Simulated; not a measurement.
# Band gap of Sb (honeycomb bilayer) from density functionals to GW

Aim: the gap of Sb (honeycomb bilayer) at several levels of theory on one structure, with the time that each takes.

Calculated with an electronic-structure code; density functionals, hybrids and G0W0, plane waves, PAW.

## 1. Set-up

The cell holds 4 atoms: 4 Sb. Its edges and angles: a = 4.010 Å, b = 4.010 Å, c = 37.400 Å, α = 90.0°, β = 90.0°, γ = 120.0°. Regions: layer 1 (Sb-hc), 2 atoms (2 Sb); layer 2 (Sb-hc), 2 atoms (2 Sb). Vacuum lies along c.

The structure was relaxed with PBEsol-D3(BJ). At the settings of the band run the largest force is still 0.07 eV/Å. The runs that relaxed it are not among those shown. Spin-orbit coupling is left out unless a step names it. The Coulomb interaction is cut off across the vacuum.

The logs state that the PAW files were generated under PBE.

## 2. PBEsol on the 6×6×1 mesh

Levels along a band path and on the mesh show where this functional puts the band edges.

This step: DFT, PBEsol, plane waves, PAW; PAW set soft_1.

Contents of input.yaml:

```yaml
crystal:
  lattice:
    - [4.0103421423, 0.0, 0.0]
    - [-2.0051710711, 3.4730581731, 0.0]
    - [0.0, 0.0, 37.4]
  atoms:
    - { symbol: Sb, position: [0.3333333333, 0.6666666667, 0.4487071665] }
    - { symbol: Sb, position: [0.6666666667, 0.3333333333, 0.4047697972] }
    - { symbol: Sb, position: [0.6666666667, 0.3333333333, 0.5952302028] }
    - { symbol: Sb, position: [0.3333333333, 0.6666666667, 0.5512928335] }
  periodic: [true, true, false]
kpoints:
  mp_grid: { grid: [6, 6, 1] }
  band_path:
    path:
      - [0, 0, 0]
      - [0.5, 0, 0]
      - [0.3333333333333, 0.3333333333333, 0]
      - [0, 0, 0]
    npoints: 10
hamiltonian:
  xc: pbesol
  pseudopotentials: { kind: paw, paw: { folder: soft_1 }, xc_functional: pbe }
scf:
  occupations: { method: fermi_dirac, width: 0.02 }
  n_extra_bands: 5
output:
  eigenvalues: true
  forces: true
  stress: true
  write_density: true
  write_potential: true
  elf: true
  volumetric_format: npy
```

Run with:

```console
$ dft run input.yaml --threads 4 --pin off --max-ram 17510MiB --backend cpu --events-out ev --progress --plain --runs-dir out
```

Numbers of over 12 decimals in the logs are rounded to 6 here.

Output:

```text
scf.n_extra_bands = 5 over 30 filled bands (N_el = 60.0): the run solves 35 bands
Engine: dft, aarch64-unknown-linux-gnu
Pseudopotentials: kind: paw
Pseudopotential: Sb, paw, valence charge 15, recommended cutoff 420 eV (normal), soft_1/Sb.paw
Functional definition: PBEsol
  exchange = pbesol_x
  correlation = pbesol_c
Crystal: 4 atoms, lattice volume = 520.913 Å³
Basis set: ecut = 420 eV, 10229 PW (Γ), exchange–correlation on 54×54×500 points (8 copies of the dense FFT grid, shifted against one another)
Bands: 35, of which v1, the nominal top of the filled ones, is band 30 counted from 1 (29 counted from 0)
Symmetry: 12 space group operations
Space group: P-6m2 (ITA 187), of the structure as read, at distance tolerance 8.0e-5 Å
k-points: 7 of 36 (time reversal used)
Non-local potential: Sb, projectors of the file, l = 0: 2, l = 1: 2, l = 2: 2, l = 3: 1
PAW form: soft (Blöchl's): semilocal exchange-correlation on the pseudo side does not see the compensation charge
PAW frozen core: Sb, regenerated for the run's functional, and the local potential with it (the file was generated under x = pbe(κ = 0.804, μ = 0.219515), c = pbe(β = 0.066725))
PAW one-centre angular grid: Sb, 590 points (default); XC on 64 Gauss nodes
Initial density: superposition of atomic densities (neutral atoms: chi_scale 0, normalization atom)
Initial wavefunctions: pseudopotential atomic-orbital guess
Functional: x = pbesol(κ = 0.804, μ = 0.123457), c = pbesol(β = 0.046)
iter 1 solved again at ethr=8.55e-4 eV; its pass at ethr=3.10e-3 eV (dr2=5.13e-1 eV) is discarded
SCF iter   1: F=—  HF=-25631.977945 eV  |F-HF|=—  |Δ(HF+E_count)|=         —  Δρ=9.46e-3  dr2=5.16e-1  ethr=8.55e-4  ⟨swp⟩=1.9  Hψ=1868  notcnv=0
preconditioner: auto → Resta (q_TF=auto, 1.903 Å⁻¹)  ε∞=2.0  [insulator: Δε(μ)=0.852 eV  Ē_g=7.301 eV  σ=0.020 eV  W_gap=1.00  n_scr=64 (ndim 8)  ℏωp=7.3 eV  f_vac=0.693  D(μ)=0.00/eV (n_scr^D=0)  ε∞_Penn≈2.0  vacuum switching on, ρ_ref=3.9e-3 e/Å³]
SCF iter   2: F=—  HF=-25631.886128 eV  |F-HF|=—  |Δ(HF+E_count)|=   9.18e-2  Δρ=4.99e-3  dr2=1.34e-1  ethr=8.55e-4  ⟨swp⟩=2.9  Hψ=347  notcnv=0
SCF iter   3: F=—  HF=-25631.872183 eV  |F-HF|=—  |Δ(HF+E_count)|=   1.39e-2  Δρ=1.25e-3  dr2=8.90e-2  ethr=2.23e-4  ⟨swp⟩=4.4  Hψ=504  notcnv=0
SCF iter   4: F=—  HF=-25631.863260 eV  |F-HF|=—  |Δ(HF+E_count)|=   8.92e-3  Δρ=5.78e-4  dr2=3.67e-3  ethr=1.48e-4  ⟨swp⟩=3.4  Hψ=354  notcnv=0
SCF iter   5: F=—  HF=-25631.863354 eV  |F-HF|=—  |Δ(HF+E_count)|=   9.34e-5  Δρ=1.55e-4  dr2=1.25e-4  ethr=6.12e-6  ⟨swp⟩=2.7  Hψ=366  notcnv=0
SCF iter   6: F=—  HF=-25631.863485 eV  |F-HF|=—  |Δ(HF+E_count)|=   1.31e-4  Δρ=3.02e-5  dr2=1.17e-5  ethr=2.08e-7  ⟨swp⟩=3.1  Hψ=425  notcnv=0
SCF iter   7: F=—  HF=-25631.863469 eV  |F-HF|=—  |Δ(HF+E_count)|=   1.53e-5  Δρ=7.75e-6  dr2=4.82e-7  ethr=1.95e-8  ⟨swp⟩=3.0  Hψ=415  notcnv=0
SCF iter   8: F=-25631.863470 eV  HF=-25631.863470 eV  |F-HF|=1.19e-8  |Δ(HF+E_count)|=   1.12e-6  Δρ=9.13e-7  dr2=7.39e-9  ethr=1.67e-10  ⟨swp⟩=18.3  Hψ=2470  notcnv=0
SCF 1 converged in 8 iterations: F = -25631.863470 eV  dr2 = 7.39e-9
[...]
NSCF: frozen V_eff on 31 k-points
SCF converged after 8 iterations
Free energy (F): -25631.863470 eV
Harris-Foulkes:  -25631.863470 eV  (|F-HF|=1.19e-8)
Internal energy: -25631.863470 eV  (E = F + TS)
E sigma→0 (E₀):  -25631.863470 eV
Fermi energy:    -4.315382 eV
--- Per-component energies (eV) ---
  E_band       = -1518.215050
  E_kinetic    = 652.880173
  E_local      = -148149.536991  (includes V_loc(G=0)·N_el)
  E_nonlocal   = 1565.994818
  E_hartree    = 73101.842733
  E_xc         = -391.781526
  E_vxc        = -361.577906  (∫ρ·V_xc dr)
  E_paw        = -17871.073372  (= ΣΔE_a)
  E_vpaw       = -1429.666582  (= ΣTr[D̂ρ^β])
  E_aug_tail   = 0.000524  (compensation charges beyond the density's cutoff)
  E_ewald      = 65458.482750
  E_core_change = 1.327420  (= ΣΔE_core)
  E_smearing   = -0.000000  (= −TS)
  E_closure    = 0.000000  (closes the sum)
  Σ components = -25631.863470   (vs F -25631.863470, Δ=0.00e0)
--- Forces (eV/Å), atoms counted from 1 ---
  atom   1  Sb     0.00000000    -0.00000000    -0.06686307
  atom   2  Sb    -0.00000000     0.00000000    -0.07185609
  atom   3  Sb     0.00000000     0.00000000     0.07185609
  atom   4  Sb     0.00000000    -0.00000000     0.06686307
  max |Σ_I F_I| component: 9.25e-17 eV/Å
--- 2D stress c σ (N/m, compression-positive) ---
        1.242897      -0.000000       0.000000
        0.000000       1.242897       0.000000
        0.000000       0.000000       0.000000
  P = ½ c Tr σ = 1.2429 N/m
--- Band table (eV; the first three rows and the last of 7) ---
  k-point 0: bands = [... 26 lower, -4.7325, -4.7325, -4.6582, -4.6582, -3.0935, -2.6086, -1.9601, -1.9601, ... 1 higher]
  k-point 1: bands = [... 26 lower, -6.0811, -5.3448, -5.2711, -4.8381, -3.1264, -2.8016, -1.4910, -1.4347, ... 1 higher]
  k-point 2: bands = [... 26 lower, -6.1974, -6.1414, -6.0683, -5.3929, -3.9510, -3.2320, -2.0862, -1.3666, ... 1 higher]
  k-point 6: bands = [... 26 lower, -7.3253, -6.8899, -6.6992, -6.3364, -3.8609, -3.2821, -1.7860, -1.7309, ... 1 higher]
```

Elapsed: 7.5 s, on 4 threads of Arm Neoverse V2, shared host; peak memory 0.93 GiB.

This step gave:

| Property | Result |
| --- | --- |
| filled bands | 30 |
| gap | 0.7071 eV |
| valence top at | Γ |
| conduction bottom at | k = (0.000, 0.333, 0.000) |
| least direct gap | 1.236 eV |
| cell height | 37.40 Å |
| thickness between outer atoms | 7.123 Å |
| ionisation potential (top face) | 4.658 eV |
| electron affinity (top face) | 3.951 eV |

Over mesh and path the gap is 0.707 eV, from k = Γ to k = (0.000, 0.333, 0.000). The least direct gap found is 1.236 eV, at k = (0.250, 0.000, 0.000).

## 3. PBEsol+SOC on the 6×6×1 mesh

This run has two-component orbitals with spin-orbit coupling.

This step: DFT, PBEsol with spin-orbit coupling, plane waves, PAW; PAW set soft_1.

Contents of input.yaml:

```yaml
crystal:
  lattice:
    - [4.0103421423, 0.0, 0.0]
    - [-2.0051710711, 3.4730581731, 0.0]
    - [0.0, 0.0, 37.4]
  atoms:
    - { symbol: Sb, position: [0.3333333333, 0.6666666667, 0.4487071665] }
    - { symbol: Sb, position: [0.6666666667, 0.3333333333, 0.4047697972] }
    - { symbol: Sb, position: [0.6666666667, 0.3333333333, 0.5952302028] }
    - { symbol: Sb, position: [0.3333333333, 0.6666666667, 0.5512928335] }
  periodic: [true, true, false]
kpoints:
  mp_grid: { grid: [6, 6, 1] }
  band_path:
    path:
      - [0.0, 0.0, 0.0]
      - [0.5, 0.0, 0.0]
      - [0.3333333333, 0.3333333333, 0.0]
      - [0.0, 0.3333333333, 0.0]
      - [0.25, 0.0, 0.0]
    npoints: 1
hamiltonian:
  xc: pbesol
  pseudopotentials: { kind: paw_fr, paw: { folder: soft_1 }, xc_functional: pbe }
scf:
  occupations: { method: fermi_dirac, width: 0.02 }
  n_extra_bands: 10
magnetization:
  noncollinear: true
  spin_orbit: true
output:
  eigenvalues: true
  forces: true
  stress: true
```

Output:

```text
[...]
non-collinear run that drives no moment, with spin-orbit: no starting moment large enough to seed its density (crystal.atoms[].spin), no starting occupations that ask for one, no magnetisation constraint and no magnetic field, so the semilocal B_xc is pinned to zero
Crystal: 4 atoms, lattice volume = 520.913 Å³
Basis set: ecut = 420 eV, 10229 PW (Γ), exchange–correlation on 54×54×500 points (8 copies of the dense FFT grid, shifted against one another)
Bands: 70, of which v1, the nominal top of the filled ones, is band 60 counted from 1 (59 counted from 0)
Symmetry: 12 space group operations + 12 with time reversal
[...]
k-points: 7 of 36 (time reversal used)
Projection manifold: j_resolved (fully-relativistic pseudo-atomic orbitals)
[...]
atom   1  Sb     0.00000000    -0.00000000    -0.05515568
  atom   2  Sb    -0.00000000     0.00000000    -0.07948379
  atom   3  Sb    -0.00000000     0.00000000     0.07948379
  atom   4  Sb     0.00000000    -0.00000000     0.05515568
  max |Σ_I F_I| component: 2.78e-17 eV/Å
--- 2D stress c σ (N/m, compression-positive) ---
        1.303765       0.000000       0.000000
       -0.000000       1.303765       0.000000
        0.000000       0.000000       0.000000
  P = ½ c Tr σ = 1.3038 N/m
--- Band table (eV; the first three rows and the last of 7) ---
  k-point 0: bands = [... 56 lower, -4.4515, -4.4515, -4.3743, -4.3743, -3.1448, -3.1448, -2.7400, -2.7400, ... 6 higher]
  k-point 1: bands = [... 56 lower, -5.2259, -5.2259, -4.7559, -4.7559, -3.1543, -3.1543, -2.8341, -2.8341, ... 6 higher]
  k-point 2: bands = [... 56 lower, -5.9341, -5.9341, -5.3466, -5.3466, -3.9453, -3.9453, -3.2357, -3.2357, ... 6 higher]
  k-point 6: bands = [... 56 lower, -6.7966, -6.6181, -6.4462, -6.2433, -3.8706, -3.8432, -3.2955, -3.2769, ... 6 higher]
  ° read free of the cell's end (the report's vacuum.weakly_bound_levels)
[key lines of the parts left out:]
SCF converged after 8 iterations
Magnetization: |M| = 0.0000 μB,  M = (+0.0000, +0.0000, +0.0000) μB
Free energy (F): -25641.287631 eV
Fermi energy:    -4.177557 eV
```

Run time: 27 s. Hardware: 4 threads; peak memory 2.5 GiB.

Numbers from this step:

```
gap                             : 0.4289 eV
valence top at                  : Γ
conduction bottom at            : k = (0.000, 0.333, 0.000)
least direct gap                : 1.190 eV
cell height                     : 37.40 Å
thickness between outer atoms   : 7.123 Å
ionisation potential (top face) : 4.374 eV
electron affinity (top face)    : 3.945 eV
```

Over mesh and listed points the gap is 0.429 eV, from k = Γ to k = (0.000, 0.333, 0.000). The least direct gap found is 1.190 eV, at k = (0.250, 0.000, 0.000). PBEsol+SOC against PBEsol: 0.429 − 0.707 = −0.278 eV, with the same mesh, set of files (read in its fully relativistic form for the spin-orbit run) and cutoff, and both edges at the same k points. The spin-orbit run sees mesh and listed points alone, so its gap is an upper bound: the coupling can move an edge off these points, the more so as this crystal has no centre of inversion, and the change over the zone, its sign included where it is small, is not known.

## 4. HSE06 on the 3×3×1 mesh

HSE06 mixes in a quarter of exact exchange at short range.

This step: DFT, HSE06, plane waves, PAW; PAW set soft_1.

Edit input.yaml of step 3 so:

```diff
@@ -12,3 +12,3 @@
 kpoints:
-  mp_grid: { grid: [6, 6, 1] }
+  mp_grid: { grid: [3, 3, 1] }
   band_path:
@@ -22,13 +22,8 @@
 hamiltonian:
-  xc: pbesol
-  pseudopotentials: { kind: paw_fr, paw: { folder: soft_1 }, xc_functional: pbe }
+  xc: hse06
+  pseudopotentials: { kind: paw, paw: { folder: soft_1 } }
 scf:
-  occupations: { method: fermi_dirac, width: 0.02 }
-  n_extra_bands: 10
-magnetization:
-  noncollinear: true
-  spin_orbit: true
+  occupations: { method: fixed }
+  n_extra_bands: 5
 output:
   eigenvalues: true
-  forces: true
-  stress: true
```

Output:

```text
[...]
davidson cushion auto → on  (no smearing: the cushion is to keep the highest requested band from converging to the state above it; pin scf.eigensolver.cushion to override)
Crystal: 4 atoms, lattice volume = 520.913 Å³
Basis set: ecut = 420 eV, 10229 PW (Γ)
Bands: 35, of which v1, the nominal top of the filled ones, is band 30 counted from 1 (29 counted from 0)
[... 1 set-up line as in the run before ...]
[...]
k-points: 3 of 9 (time reversal used)
[...]
Internal energy: -25954.057649 eV  (E = F + TS)
E sigma→0 (E₀):  -25954.057649 eV
Fermi energy:    -4.858664 eV
[...]
--- Band table (eV) ---
  k-point 0: bands = [... 26 lower, -4.9375, -4.9375, -4.8587, -4.8587, -2.4666, -1.9670, -1.4787, -1.4787, ... 1 higher]
  k-point 1: bands = [... 26 lower, -6.4684, -6.4607, -6.3830, -5.5414, -3.5473, -2.7994, -1.5724, -0.8461, ... 1 higher]
  k-point 2: bands = [... 26 lower, -7.7339, -7.2272, -7.0385, -6.5920, -3.4908, -2.8734, -1.2933, -1.2113, ... 1 higher]
  the weakly bound empty levels are not read free of the cell's end (exact_exchange)
[key lines of the parts left out:]
Free energy (F): -25954.057649 eV
```

The job ended after 61 s (4 threads; peak memory 5 GiB; 3.8 min of CPU time).

This step gave:

| Quantity | Value |
| --- | --- |
| gap | 1.311 eV |
| valence top at | Γ |
| conduction bottom at | k = (0.000, 0.333, 0.000) |
| least direct gap | 1.790 eV |
| ionisation potential (top face) | 4.859 eV |
| electron affinity (top face) | 3.547 eV |
| exact-exchange fraction | 0.25 |

Over mesh and listed points the gap is 1.311 eV, from k = Γ to k = (0.000, 0.333, 0.000). The least direct gap found is 1.790 eV, at k = (0.250, 0.000, 0.000). HSE06 against PBEsol: 1.311 − 0.707 = +0.604 eV. The runs also differ in mesh (6×6×1 and 3×3×1), so how much of this comes from the functional alone is not known.

## 5. G0W0@PBEsol, 6×6×1 mesh, 768 empty bands, screening to 75 eV, PAW set soft_1 files

G0W0 replaces the xc potential by a self-energy built once from the orbitals of the start. Levels are corrected in the window of bands that the input names, at points of the mesh.

This step: G0W0 on PBEsol, plane waves, PAW; PAW set soft_1.

Contents of input.yaml:

```yaml
crystal:
  lattice:
    - [4.0103421423, 0.0, 0.0]
    - [-2.0051710711, 3.4730581731, 0.0]
    - [0.0, 0.0, 37.4]
  atoms:
    - { symbol: Sb, position: [0.3333333333, 0.6666666667, 0.4487071665] }
    - { symbol: Sb, position: [0.6666666667, 0.3333333333, 0.4047697972] }
    - { symbol: Sb, position: [0.6666666667, 0.3333333333, 0.5952302028] }
    - { symbol: Sb, position: [0.3333333333, 0.6666666667, 0.5512928335] }
  periodic: [true, true, false]
kpoints:
  mp_grid: { grid: [6, 6, 1] }
hamiltonian:
  xc: pbesol
  pseudopotentials: { kind: paw, paw: { folder: soft_1 }, xc_functional: pbe }
scf:
  occupations: { method: fixed }
  convergence: { dr2_threshold: 1.0e-10 }
gw:
  n_empty_bands: 768
  ecut_chi: 75.0
  qp_bands: [v2, c2]
  qp_kpoints: band_edges
  screening: { model: contour_deformation }
```

Output:

```text
[...]
Crystal: 4 atoms, lattice volume = 520.913 Å³
Basis set: ecut = 420 eV, 10229 PW (Γ)
Bands: 36, of which v1, the nominal top of the filled ones, is band 30 counted from 1 (29 counted from 0)
[... 1 set-up line as in the run before ...]
[...]
k-points: 7 of 36 (time reversal used)
[...]
1    32     -2.8015    -8.5373    -3.4418   -12.3479  0.7304    -2.4277    -2.4328  root
[...]
6    29     -6.6991   -14.4415     1.5382   -12.4992  0.6884    -7.1107    -7.1031  root
     6    30     -6.3364   -14.4058     1.1920   -12.8470  0.7078    -6.7076    -6.7032  root
     6    31     -3.8608    -6.8158    -3.0278   -10.0578  0.7397    -3.6454    -3.6466  root
     6    32     -3.2821    -7.2479    -3.2336   -10.7493  0.7285    -3.0122    -3.0143  root
[key lines of the parts left out:]
SCF converged after 11 iterations
Free energy (F): -25631.863450 eV
Fermi energy:    -4.658082 eV
```

Run time: 18 min. Hardware: 4 threads; peak memory 11 GiB; 69 min of CPU time.

This step gave:

```yaml
bands_summed: 798
plane_waves_in_the_screening_matrix: 755
g0w0_gap_over_the_corrected_points: 1.248 eV
k_of_the_valence_top: 0, 0, 0
k_of_the_conduction_bottom: 0, 0.3333, 0
starting_gap_on_the_mesh: 0.7072 eV
z_at_the_valence_top: 0.7335
z_at_the_conduction_bottom: 0.7448
least_direct_g0w0_gap_over_the_corrected_points: 2.022 eV
```

Over 6 of 7 irreducible mesh points the G0W0 gap is 1.248 eV, from k = Γ to k = (0.000, 0.333, 0.000). The PBEsol gap of this run on the mesh is 0.707 eV. The two states that bound the G0W0 gap lie that far apart at the start, so the correction of the gap is 1.248 − 0.707 = +0.541 eV.

## 6. Gap and time by level

Each gap is the least one over the points named; times are wall times on shared hosts, not benchmarks. A G0W0 time includes the run's own self-consistent start. Runs with listed points see these and the mesh alone, so an edge that moves elsewhere is missed. Rows marked * are further runs, not shown as steps, whose inputs differ from the G0W0 step on the same start in the columns given; solver thresholds can differ too.

```csv
level,mesh,"files, cutoff","bands summed, screening",points,gap (eV),valence top,conduction bottom,least direct gap (eV),time
PBEsol,6×6×1,"soft_1 PAW, 420 eV",-,mesh and path,0.707,Γ,"(0.000, 0.333, 0.000)",1.236,7.5 s
PBEsol+SOC,6×6×1,"soft_1 PAW, 420 eV",-,mesh and listed points,0.429,Γ,"(0.000, 0.333, 0.000)",1.190,27 s
HSE06,3×3×1,"soft_1 PAW, 420 eV",-,mesh and listed points,1.311,Γ,"(0.000, 0.333, 0.000)",1.790,61 s
G0W0@PBEsol*,6×6×1,"soft_1 PAW, 420 eV","340, 41 eV",6 of 7 irreducible mesh points,1.078,Γ,"(0.000, 0.333, 0.000)",1.922,2.8 min
G0W0@PBEsol,6×6×1,"soft_1 PAW, 420 eV","798, 75 eV",6 of 7 irreducible mesh points,1.248,Γ,"(0.000, 0.333, 0.000)",2.022,18 min
```

## 7. Outcome

* PBEsol, over mesh and path: 0.707 eV
* PBEsol+SOC, over mesh and listed points: 0.429 eV
* HSE06, over mesh and listed points: 1.311 eV
* G0W0@PBEsol (798 bands, 6×6×1), over 6 of 7 irreducible mesh points: 1.248 eV
* known limits: finite bands, screening cutoff and k mesh; no spin-orbit coupling in G0W0

In words: The rows run from 0.429 eV (PBEsol+SOC) to 1.311 eV (HSE06). They differ in mesh, bands and screening cutoff of G0W0 and the points over which the gap was sought as well as in level, so only pairs that share these are like for like. PBEsol+SOC against PBEsol: 0.429 − 0.707 = −0.278 eV, with the same mesh, set of files (read in its fully relativistic form for the spin-orbit run) and cutoff, and both edges at the same k points. The spin-orbit run sees mesh and listed points alone, so its gap is an upper bound: the coupling can move an edge off these points, the more so as this crystal has no centre of inversion, and the change over the zone, its sign included where it is small, is not known. G0W0@PBEsol (798 bands, 6×6×1) moves the gap of its own start on the mesh by 1.248 − 0.707 = +0.541 eV, between the same two levels. Both edges that PBEsol shows over mesh and path lie at k points where levels were corrected. Levels at other points were not corrected, so a lower G0W0 gap elsewhere in the zone is not ruled out. What spin-orbit coupling does to the G0W0 levels was not computed, so no sum with the G0W0 gap is formed. For G0W0@PBEsol: from 340 bands and 41 eV to 798 bands and 75 eV the gap moves by 1.248 − 1.078 = +0.170 eV; bands and screening cutoff rise together, so their parts are not told apart. Two runs can't test a law of convergence, so the limit is not known. The G0W0 runs are scalar-relativistic. No pair of G0W0 runs that differ in the mesh alone is shown (6×6×1 is a supercell whose nearest images lie 24 Å apart), so the error from the mesh is not known here. G0W0 is shown with one set of atomic data (soft_1 PAW), so the error from the files is not known here.

[Paths, hosts, dates, memory and timing lines, banners, echoed tables and standing remarks are left out of the program output.]

[Logs are printed without paths, hosts, clocks, repeated set-up lines and the standing remarks that a program may print on its own settings, such as how far it seeks lower states.]

[Runs of the session that timed out or met a known fault of the program may be left out.]

[Cells called generated may have been cut or substituted from an entry of the Crystallography Open Database or the Materials Project.]

[Hosts, paths, dates, database ids (printed as entryN), source tags and the programs' standing remarks are cut or masked in the printed files.]
